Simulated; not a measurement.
```cif
data_insbpd12
_symmetry_space_group_name_H-M 'P 1'
_symmetry_Int_Tables_number 1
_cell_length_a 4.6500
_cell_length_b 4.6500
_cell_length_c 26.7877
_cell_angle_alpha 90.000
_cell_angle_beta 90.000
_cell_angle_gamma 120.000
_cell_volume 501.62
loop_
_atom_site_label
_atom_site_type_symbol
_atom_site_fract_x
_atom_site_fract_y
_atom_site_fract_z
_atom_site_occupancy
Pd1 Pd 0.00000 0.00000 0.31731 1
Pd2 Pd 0.33333 0.66667 0.31731 1
Pd3 Pd 0.66667 0.33333 0.31731 1
Pd4 Pd 0.00000 0.33333 0.40115 1
Pd5 Pd 0.33333 0.00000 0.40115 1
Pd6 Pd 0.66667 0.66667 0.40115 1
Pd7 Pd 0.99334 0.66636 0.48725 1
Pd8 Pd 0.33364 0.32698 0.48725 1
Pd9 Pd 0.67302 0.00666 0.48725 1
Pd10 Pd 0.00000 0.00000 0.57861 1
Pd11 Pd 0.33333 0.66667 0.56710 1
Pd12 Pd 0.66667 0.33333 0.58202 1
Sb13 Sb 0.66667 0.33333 0.68337 1
In14 In 0.33333 0.66667 0.66251 1
_calc_subject 'Simulated STM of honeycomb InSb on Pd(111)'
_calc_method 'plane-wave DFT, PBE-D3(BJ), built-in PAW; Tersoff-Hamann images (and 3 further levels or steps)'
_calc_program 'unnamed code'
_calc_settings_of_one_run 'cutoff 420 eV, 18×18×1 k-mesh, Fermi-Dirac occupations, smearing width 0.05 eV, surface honeycomb InSb on Pd(111), biases (-0.05, -0.4, -1.2, 0.05, 0.4, 1.2) V, heights (3, 4.5) Å, PAW set soft 2'
_calc_cost '6 runs, 25 min in all on 4 threads of Arm Neoverse V2, shared host (the runs of this entry)'
_calc_notes 'The program’s warnings: xc potential rough in thin density. Windows of 0.1 eV or less hold few states of the mesh, so their images are sensitive to sampling. The metal is strained in the plane to fit the layer, and one registry was run. Spin-orbit coupling is left out, which matters for the bands of elements this heavy.'
_calc_work_function '4.18 eV'
_calc_filled_states_sample_bias_minus_0p05_v_setpoint_the_mean_density_at_3_a 'corrugation 1.2 Å, highest over Sb'
_calc_filled_states_sample_bias_minus_0p05_v_setpoint_the_mean_density_at_4p5_a 'corrugation 0.51 Å, highest over Sb'
_calc_filled_states_sample_bias_minus_0p4_v_setpoint_the_mean_density_at_3_a 'corrugation 0.79 Å, highest over Sb'
_calc_filled_states_sample_bias_minus_0p4_v_setpoint_the_mean_density_at_4p5_a 'corrugation 0.35 Å, highest over Sb'
_calc_filled_states_sample_bias_minus_1p2_v_setpoint_the_mean_density_at_3_a 'corrugation 0.73 Å, highest over Sb'
_calc_filled_states_sample_bias_minus_1p2_v_setpoint_the_mean_density_at_4p5_a 'corrugation 0.32 Å, highest over Sb'
_calc_empty_states_sample_bias_plus_0p05_v_setpoint_the_mean_density_at_3_a 'corrugation 1.9 Å, highest over Sb'
_calc_empty_states_sample_bias_plus_0p05_v_setpoint_the_mean_density_at_4p5_a 'corrugation 0.82 Å, highest over Sb'
_calc_empty_states_sample_bias_plus_0p4_v_setpoint_the_mean_density_at_3_a 'corrugation 1.4 Å, highest over Sb'
_calc_empty_states_sample_bias_plus_0p4_v_setpoint_the_mean_density_at_4p5_a 'corrugation 0.54 Å, highest over Sb'
_calc_empty_states_sample_bias_plus_1p2_v_setpoint_the_mean_density_at_3_a 'corrugation 1.2 Å, highest over Sb'
_calc_empty_states_sample_bias_plus_1p2_v_setpoint_the_mean_density_at_4p5_a 'corrugation 0.45 Å, highest over Sb'
```

[Logs are printed without paths, hosts, clocks, repeated set-up lines and the standing remarks that a program may print on its own settings, such as how far it seeks lower states.]

[Hosts, paths, dates, database ids (printed as entryN), source tags and the programs' standing remarks are cut or masked in the printed files.]
